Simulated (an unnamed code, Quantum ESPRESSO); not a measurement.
**K (Im-3m): electron–phonon coupling with Quantum ESPRESSO**

What λ does ph.x give for K (Im-3m), and how does it hang on the broadening?

Program: the unnamed code and Quantum ESPRESSO 7.5. Level of theory: DFT PBE, scalar-relativistic, plane waves, PAW, in the first sound run; inputs show where later runs differ. Results are calculated unless marked as measured.

## Step 1: The starting structure

Symmetry: Im-3m, No. 229, cubic system. The conventional cell has a = 5.225 Å, b = 5.225 Å, c = 5.225 Å, α = 90.00°, β = 90.00°, γ = 90.00°. K has 8 K at 4.52 Å nearest.

## Step 2: Relaxation

Lattice constant and positions set the bands and the force constants, so the cell is relaxed first.

input.yaml

```yaml
crystal:
  lattice:
    - [-2.6125, 2.6125, 2.6125]
    - [2.6125, -2.6125, 2.6125]
    - [2.6125, 2.6125, -2.6125]
  atoms:
    - { symbol: K, position: [0.0, 0.0, 0.0] }
kpoints:
  mp_grid: { grid: [8, 8, 8] }
hamiltonian:
  xc: pbe
scf:
  occupations: { method: gaussian, width: 0.1 }
output:
  forces: true
  stress: true
  eigenvalues: true
relax:
  adjacent_minimum: "off"
  f_tol: 0.005
  max_steps: 80
  cell: { stress_tol: 0.05 }
```

On the command line:

```
$ dft run input.yaml --threads 4 --pin off --max-ram 8192MiB --backend cpu --events-out ev --progress --plain --runs-dir out
```

Numbers of over 12 decimals in the logs are rounded to 6 here.

The program printed:

```text
[the first part of the log is left out]
  E_local      = -755.360212  (includes V_loc(G=0)·N_el)
  E_nonlocal   = 12.928214
  E_hartree    = 269.570892
  E_xc         = -133.767929
  E_vxc        = -163.052604  (∫ρ·V_xc dr)
  E_paw        = -781.845979  (= ΣΔE_a)
  E_vpaw       = -28.893444  (= ΣTr[D̂ρ^β])
  E_aug_tail   = -0.000003  (compensation charges beyond the density's cutoff)
  E_ewald      = -401.519545
  E_smearing   = -0.006159  (= −TS)
  E_closure    = 0.000000  (closes the sum)
  Σ components = -1537.780454   (vs F -1537.780454, Δ=0.00e0)
--- Forces (eV/Å), atoms counted from 1 ---
  atom   1  K     -0.00000000     0.00000000     0.00000000
  max |Σ_I F_I| component: 6.88e-32 eV/Å
--- Stress (GPa, compression-positive) ---
        0.005579      -0.000000      -0.000000
       -0.000000       0.005579      -0.000000
        0.000000      -0.000000       0.005579
  P = ⅓ Tr σ = 0.0056 GPa (0.056 kbar)
--- Band table (eV; the first three rows and the last of 29) ---
  k-point 0: bands = ["-30.3862", "-13.8369", "-13.8369", "-13.8369", "-0.4061", "6.0239", "6.0239", "6.0239", "6.9190"]
  k-point 1: bands = ["-30.3857", "-13.8468", "-13.8402", "-13.8369", "-0.2133", "5.6924", "5.7914", "6.1754", "6.6921"]
  k-point 2: bands = ["-30.3842", "-13.8705", "-13.8482", "-13.8368", "0.3459", "4.6751", "5.3587", "6.6197", "6.7417"]
  k-point 28: bands = ["-30.3790", "-13.8851", "-13.8851", "-13.8851", "3.4192", "3.4192", "5.2060", "5.2060", "5.2060"]
--- Relaxed structure (3 steps of the walk, 3 accepted, 1 SCFs on fresh bases) ---
  F+E_penalty+E_count = -1537.78045435 eV   max|allowed force component| = 0.000e0 eV/Å   (the final SCF, on the basis selected at the relaxed cell)
  cell:  # Å, volume = 73.8414 Å³
    - [-2.642896, 2.642896, 2.642896]
    - [2.642896, -2.642896, 2.642896]
    - [2.642896, 2.642896, -2.642896]
  atoms:
    - { symbol: K, position: [0.0, 0.0, 0.0] }
```

It took 1.2 s on 4 threads of Arm Neoverse V2, shared host; peak memory 0.31 GiB.

Relaxation path:

```
step  energy less that of the first step (eV)  largest force component (eV/Å)  pressure (GPa)  volume (Å³)
   1                                   0.0000                          0.0000            0.14        71.32
   2                                  -0.0002                          0.0000            0.12        71.62
   3                                  -0.0011                          0.0000            0.01        73.84
   4                                  -0.0011                          0.0000            0.01        73.84
```

The log counts 1 steps on a newly chosen plane-wave basis, not all of them marked here; energy and pressure can jump at such steps.

```
conventional cell, symmetrised  before  after  change
                         a (Å)   5.225  5.286  +1.2 %
                         b (Å)   5.225  5.286  +1.2 %
                         c (Å)   5.225  5.286  +1.2 %
              volume (Å³/atom)   71.32  73.84  +3.5 %
```

The relaxed structure:

```xyz
1
Lattice="-2.6429 2.6429 2.6429 2.6429 -2.6429 2.6429 2.6429 2.6429 -2.6429" Properties=species:S:1:pos:R:3 pbc="T T T"
K     0.0000    0.0000    0.0000
```

This step gave:

```
pressure          : 0.005579 GPa
volume per atom   : 73.84 Å³
metallic on mesh  : yes
gap on the k-mesh : 0 eV
```

The largest force is now zero by symmetry and the largest stress component 0.0056 GPa.

## Step 3: Second program, ground state

ph.x needs a tightly converged ground state on the same k mesh; the cell is that of the step before.

This step: DFT PBE, scalar-relativistic, plane waves, GBRV ultrasoft pseudopotentials (Quantum ESPRESSO 7.5).

pw.in

```
&CONTROL
  calculation = 'scf'
  prefix      = 'x'
  outdir      = './tmp'
  pseudo_dir  = './pseudo'
  tprnfor     = .true.
  tstress     = .true.
/
&SYSTEM
  ibrav       = 0
  nat         = 1
  ntyp        = 1
  ecutwfc     = 45.0
  ecutrho     = 360.0
  occupations = 'smearing'
  smearing    = 'fd'
  degauss     = 0.00734986
  nbnd        = 11
/
&ELECTRONS
  conv_thr    = 1.0d-11
  mixing_beta = 0.5
/
ATOMIC_SPECIES
 K      39.0983  K.upf
CELL_PARAMETERS angstrom
    -2.642895871    2.642895871    2.642895871
     2.642895871   -2.642895871    2.642895871
     2.642895871    2.642895871   -2.642895871
ATOMIC_POSITIONS crystal
 K      0.000000000   0.000000000   0.000000000
K_POINTS automatic
 8 8 8 0 0 0
```

On the command line:

```
$ OMP_NUM_THREADS=1 mpirun -n 4 pw.x -nk 4 -in pw.in > pw.x.log
```

The program printed:

```text
Program PWSCF v.7.5

     This program is part of the open-source Quantum ESPRESSO suite
     for quantum simulation of materials; please cite
         "P. Giannozzi et al., J. Phys.:Condens. Matter 21 395502 (2009);
         "P. Giannozzi et al., J. Phys.:Condens. Matter 29 465901 (2017);
         "P. Giannozzi et al., J. Chem. Phys. 152 154105 (2020);
     in publications or presentations arising from this work. More details at

     Message from routine setup:
     using ibrav=0 with symmetry is DISCOURAGED, use correct ibrav instead

     G-vector sticks info
     --------------------
     sticks:   dense  smooth     PW     G-vecs:    dense   smooth      PW
     Sum        2017    1019    341                57359    20377    3997

     Using Slab Decomposition

     bravais-lattice index     =            0
     lattice parameter (alat)  =       8.6505  a.u.
     unit-cell volume          =     498.3067 (a.u.)^3
     number of atoms/cell      =            1
     number of atomic types    =            1
     number of electrons       =         9.00
     number of Kohn-Sham states=           11
     kinetic-energy cutoff     =      45.0000  Ry
     charge density cutoff     =     360.0000  Ry
     scf convergence threshold =      1.0E-11
     mixing beta               =       0.5000
     number of iterations used =            8  plain     mixing
     Exchange-correlation=  SLA  PW   PBX  PBC
                           (   1   4   3   4   0   0   0)

     celldm(1)=   8.650467  celldm(2)=   0.000000  celldm(3)=   0.000000
     celldm(4)=   0.000000  celldm(5)=   0.000000  celldm(6)=   0.000000

     crystal axes: (cart. coord. in units of alat)
               a(1) = (  -0.577350   0.577350   0.577350 )
               a(2) = (   0.577350  -0.577350   0.577350 )
               a(3) = (   0.577350   0.577350  -0.577350 )

     reciprocal axes: (cart. coord. in units 2 pi/alat)
               b(1) = ( -0.000000  0.866025  0.866025 )
               b(2) = (  0.866025 -0.000000  0.866025 )
               b(3) = (  0.866025  0.866025  0.000000 )

     PseudoPot. # 1 for K  read from file:
     ./pseudo/K.upf
     Pseudo is Ultrasoft + core correction, Zval =  9.0
     Using radial grid of  841 points,  6 beta functions with:
                l(1) =   0
                l(2) =   0
                l(3) =   1
                l(4) =   1
                l(5) =   2
                l(6) =   2
     Q(r) pseudized with  6 coefficients,  rinner =    1.500   1.500   1.500
                                                       1.500   1.500

     atomic species   valence    mass     pseudopotential
     K                 9.00    39.09830     K ( 1.00)

     48 Sym. Ops., with inversion, found

   Cartesian axes

     site n.     atom                  positions (alat units)
         1        K      tau(   1) = (   0.0000000   0.0000000   0.0000000  )

     number of k points=    29  Fermi-Dirac smearing, width (Ry)=  0.0073
                       cart. coord. in units 2pi/alat
        k(    1) = (   0.0000000   0.0000000   0.0000000), wk =   0.0039062
        k(    2) = (   0.1082532   0.1082532   0.0000000), wk =   0.0468750
        k(    3) = (   0.2165064   0.2165064   0.0000000), wk =   0.0468750
        k(    4) = (   0.3247595   0.3247595   0.0000000), wk =   0.0468750
        k(    5) = (  -0.4330127  -0.4330127   0.0000000), wk =   0.0234375
        k(    6) = (   0.2165064   0.1082532   0.1082532), wk =   0.0937500
        k(    7) = (   0.3247595   0.2165064   0.1082532), wk =   0.1875000
        k(    8) = (   0.4330127   0.3247595   0.1082532), wk =   0.1875000
        k(    9) = (   0.4330127   0.2165064   0.2165064), wk =   0.0937500
        k(   10) = (   0.5412659   0.3247595   0.2165064), wk =   0.0937500
        k(   11) = (   0.2165064   0.2165064   0.2165064), wk =   0.0312500
        k(   12) = (   0.3247595   0.3247595   0.2165064), wk =   0.0937500
        k(   13) = (   0.4330127   0.4330127   0.2165064), wk =   0.0468750
        k(   14) = (   0.0000000   0.0000000   0.2165064), wk =   0.0234375
        k(   15) = (   0.4330127   0.3247595   0.3247595), wk =   0.0937500
        k(   16) = (   0.0000000  -0.1082532   0.3247595), wk =   0.0937500
[...]
k(   22) = (   0.4330127   0.4330127   0.4330127), wk =   0.0078125
        k(   23) = (   0.0000000   0.0000000   0.4330127), wk =   0.0234375
        k(   24) = (  -0.0000000  -0.1082532   0.5412659), wk =   0.0937500
        k(   25) = (  -0.8660254  -0.2165064  -0.2165064), wk =   0.0468750
        k(   26) = (  -0.7577722  -0.1082532  -0.2165064), wk =   0.0937500
        k(   27) = (  -0.0000000  -0.0000000   0.6495191), wk =   0.0234375
        k(   28) = (  -0.8660254  -0.1082532  -0.1082532), wk =   0.0468750
        k(   29) = (  -0.8660254  -0.8660254  -0.8660254), wk =   0.0039062

     Dense  grid:    57359 G-vectors     FFT dimensions: (  54,  54,  54)

     Smooth grid:    20377 G-vectors     FFT dimensions: (  40,  40,  40)

     Initial potential from superposition of free atoms

     starting charge       8.4966, renormalised to       9.0000
     Starting wfcs are    8 randomized atomic wfcs +    3 random wfcs

     Self-consistent Calculation

     iteration #  1     ecut=    45.00 Ry     beta= 0.50
     Davidson diagonalization with overlap
     ethr =  1.00E-02,  avg # of iterations = 10.1

     total energy              =     -56.95825373 Ry
     estimated scf accuracy    <       0.22456061 Ry

     iteration #  2     ecut=    45.00 Ry     beta= 0.50
     Davidson diagonalization with overlap
     ethr =  2.50E-03,  avg # of iterations =  1.9

     total energy              =     -56.98819859 Ry
     estimated scf accuracy    <       0.00946490 Ry

     iteration #  3     ecut=    45.00 Ry     beta= 0.50
     Davidson diagonalization with overlap
     ethr =  1.05E-04,  avg # of iterations = 11.9

     total energy              =     -56.99056645 Ry
     estimated scf accuracy    <       0.00106392 Ry

     iteration #  4     ecut=    45.00 Ry     beta= 0.50
     Davidson diagonalization with overlap
     ethr =  1.18E-05,  avg # of iterations =  7.8

     total energy              =     -56.99074019 Ry
     estimated scf accuracy    <       0.00000635 Ry

     iteration #  5     ecut=    45.00 Ry     beta= 0.50
     Davidson diagonalization with overlap
     ethr =  7.05E-08,  avg # of iterations =  6.0

     total energy              =     -56.99074410 Ry
     estimated scf accuracy    <       0.00000052 Ry

     iteration #  6     ecut=    45.00 Ry     beta= 0.50
     Davidson diagonalization with overlap
     ethr =  5.76E-09,  avg # of iterations =  2.7

     total energy              =     -56.99074434 Ry
     estimated scf accuracy    <       0.00000001 Ry

     iteration #  7     ecut=    45.00 Ry     beta= 0.50
     Davidson diagonalization with overlap
     ethr =  1.43E-10,  avg # of iterations =  4.3

     total energy              =     -56.99074439 Ry
     estimated scf accuracy    <          2.1E-09 Ry

     iteration #  8     ecut=    45.00 Ry     beta= 0.50
     Davidson diagonalization with overlap
     ethr =  2.31E-11,  avg # of iterations =  2.2

     total energy              =     -56.99074439 Ry
     estimated scf accuracy    <          1.5E-10 Ry

     iteration #  9     ecut=    45.00 Ry     beta= 0.50
     Davidson diagonalization with overlap
     ethr =  1.62E-12,  avg # of iterations =  4.3

     total energy              =     -56.99074439 Ry
     estimated scf accuracy    <          1.7E-11 Ry

     iteration # 10     ecut=    45.00 Ry     beta= 0.50
     Davidson diagonalization with overlap
     ethr =  1.92E-13,  avg # of iterations =  2.1

     End of self-consistent calculation

          k = 0.0000 0.0000 0.0000 (  2491 PWs)   bands (ev):

   -30.3612 -13.8081 -13.8081 -13.8081  -0.3748   6.0669   6.0669   6.0669
     6.9637   6.9637   9.7003

          k = 0.1083 0.1083 0.0000 (  2549 PWs)   bands (ev):

   -30.3606 -13.8184 -13.8117 -13.8083  -0.1820   5.7323   5.8326   6.2177
     6.7353   6.9205   9.8672

          k = 0.2165 0.2165 0.0000 (  2533 PWs)   bands (ev):

   -30.3592 -13.8419 -13.8196 -13.8082   0.3773   4.7107   5.3983   6.6625
     6.7855   6.9166   9.0142

          k = 0.3248 0.3248 0.0000 (  2541 PWs)   bands (ev):

   -30.3578 -13.8653 -13.8277 -13.8082   1.2457   3.5338   5.0641   6.7598
     7.1103   7.3690   8.3088

          k =-0.4330-0.4330 0.0000 (  2556 PWs)   bands (ev):

   -30.3572 -13.8749 -13.8310 -13.8082   2.2226   2.4602   4.9440   6.6283
     7.4772   7.6902   8.2267

          k = 0.2165 0.1083 0.1083 (  2538 PWs)   bands (ev):

   -30.3596 -13.8345 -13.8154 -13.8106   0.1943   5.1503   5.3775   6.4768
     6.5800   7.1227   9.2436

          k = 0.3248 0.2165 0.1083 (  2545 PWs)   bands (ev):

   -30.3582 -13.8555 -13.8250 -13.8116   0.9104   4.1601   4.9290   6.6040
     6.8825   7.3060   8.3578

          k = 0.4330 0.3248 0.1083 (  2538 PWs)   bands (ev):

   -30.3572 -13.8696 -13.8327 -13.8117   1.8892   3.0304   4.6950   6.4240
     7.2796   7.5381   8.3475

          k = 0.4330 0.2165 0.2165 (  2544 PWs)   bands (ev):

   -30.3572 -13.8627 -13.8362 -13.8153   1.7424   3.6514   4.1679   6.5060
     6.8067   7.4839   8.3090

          k = 0.5413 0.3248 0.2165 (  2538 PWs)   bands (ev):

   -30.3568 -13.8624 -13.8447 -13.8161   2.7461   2.7794   3.8586   6.3051
     7.0829   7.2677   8.4892

          k = 0.2165 0.2165 0.2165 (  2550 PWs)   bands (ev):

   -30.3586 -13.8520 -13.8163 -13.8163   0.7372   4.6317   4.6317   6.6028
     7.1008   7.1008   8.5623

          k = 0.3248 0.3248 0.2165 (  2528 PWs)   bands (ev):

   -30.3575 -13.8623 -13.8286 -13.8171   1.5835   3.6937   4.3135   6.2130
     7.2574   7.3882   8.3447

          k = 0.4330 0.4330 0.2165 (  2544 PWs)   bands (ev):

   -30.3571 -13.8648 -13.8359 -13.8175   2.6028   2.6528   4.2071   5.9240
     7.3850   7.5171   8.4830

          k = 0.0000 0.0000 0.2165 (  2555 PWs)   bands (ev):

   -30.3601 -13.8206 -13.8151 -13.8151   0.0079   5.7164   5.7164   5.9815
     6.2926   7.2577   9.4858

          k = 0.4330 0.3248 0.3248 (  2531 PWs)   bands (ev):

   -30.3571 -13.8569 -13.8393 -13.8235   2.4927   3.3459   3.6614   5.4988
     7.3927   7.5096   8.5477

          k = 0.0000-0.1083 0.3248 (  2546 PWs)   bands (ev):

   -30.3587 -13.8411 -13.8232 -13.8162   0.5588   4.7723   5.3839   5.9177
     6.6879   7.3867   8.4018

          k =-0.0000-0.2165 0.4330 (  2533 PWs)   bands (ev):

[...]
k = 0.1083-0.1083 0.4330 (  2545 PWs)   bands (ev):

[...]
k =-0.8660-0.3248-0.3248 (  2546 PWs)   bands (ev):

[...]
k =-0.7578-0.2165-0.3248 (  2545 PWs)   bands (ev):

[...]
k =-0.6495-0.2165-0.2165 (  2550 PWs)   bands (ev):

[...]
k = 0.4330 0.4330 0.4330 (  2520 PWs)   bands (ev):

   -30.3570 -13.8406 -13.8406 -13.8406   3.2453   3.2453   3.2453   4.8199
     7.5581   7.5581   8.7542

          k = 0.0000 0.0000 0.4330 (  2539 PWs)   bands (ev):

   -30.3574 -13.8427 -13.8318 -13.8318   1.0830   4.6436   5.2920   5.2920
     6.8327   6.9115   8.3615

          k =-0.0000-0.1083 0.5413 (  2539 PWs)   bands (ev):

   -30.3561 -13.8581 -13.8402 -13.8333   1.8895   3.8494   5.1569   5.1792
     6.3662   7.4326   8.3913

          k =-0.8660-0.2165-0.2165 (  2544 PWs)   bands (ev):

   -30.3556 -13.8658 -13.8438 -13.8326   2.8122   2.9326   4.9828   5.0964
     6.5256   8.0211   8.2083

          k =-0.7578-0.1083-0.2165 (  2544 PWs)   bands (ev):

   -30.3553 -13.8605 -13.8514 -13.8360   2.7180   3.4518   4.3428   5.6792
     6.0909   7.6581   8.1138

          k =-0.0000-0.0000 0.6495 (  2554 PWs)   bands (ev):

   -30.3550 -13.8547 -13.8492 -13.8492   2.5775   3.7572   5.1914   5.1914
     5.4590   7.6841   8.3603

          k =-0.8660-0.1083-0.1083 (  2536 PWs)   bands (ev):

   -30.3545 -13.8592 -13.8528 -13.8496   3.2008   3.3932   4.8479   5.1979
     5.6768   7.7725   8.0827

          k =-0.8660-0.8660-0.8660 (  2550 PWs)   bands (ev):

   -30.3540 -13.8566 -13.8566 -13.8566   3.4537   3.4537   5.2377   5.2377
     5.2377   7.2676   8.0772

     the Fermi energy is     1.7866 ev

!    total energy              =     -56.99074439 Ry
     estimated scf accuracy    <          8.0E-12 Ry
     smearing contrib. (-TS)   =      -0.00215465 Ry
     internal energy E=F+TS    =     -56.98858974 Ry

     The total energy is F=E-TS. E is the sum of the following terms:
     one-electron contribution =     -37.74595493 Ry
     hartree contribution      =      19.23459151 Ry
     xc contribution           =      -8.96608408 Ry
     ewald contribution        =     -29.51114224 Ry

     convergence has been achieved in  10 iterations

     Forces acting on atoms (cartesian axes, Ry/au):

     atom    1 type  1   force =     0.00000000    0.00000000    0.00000000

     Total force =     0.000000     Total SCF correction =     0.000000

     Computing stress (Cartesian axis) and pressure

          total   stress  (Ry/bohr**3)                   (kbar)     P=       -1.30
  -0.00000886   0.00000000   0.00000000           -1.30        0.00        0.00
   0.00000000  -0.00000886   0.00000000            0.00       -1.30        0.00
   0.00000000   0.00000000  -0.00000886            0.00        0.00       -1.30

     Writing all to output data dir ./tmp/x.save/ :
     XML data file, charge density, pseudopotentials, collected wavefunctions

   JOB DONE.
```

This step gave:

* pressure: -0.13 GPa

With these potentials, mesh and smearing the cell is at -0.13 GPa.

(Continued in part 2 of 2.)

[Logs are printed without paths, hosts, clocks, repeated set-up lines and the standing remarks that a program may print on its own settings, such as how far it seeks lower states.]

[Hosts, paths, dates, database ids (printed as entryN), source tags and the programs' standing remarks are cut or masked in the printed files.]
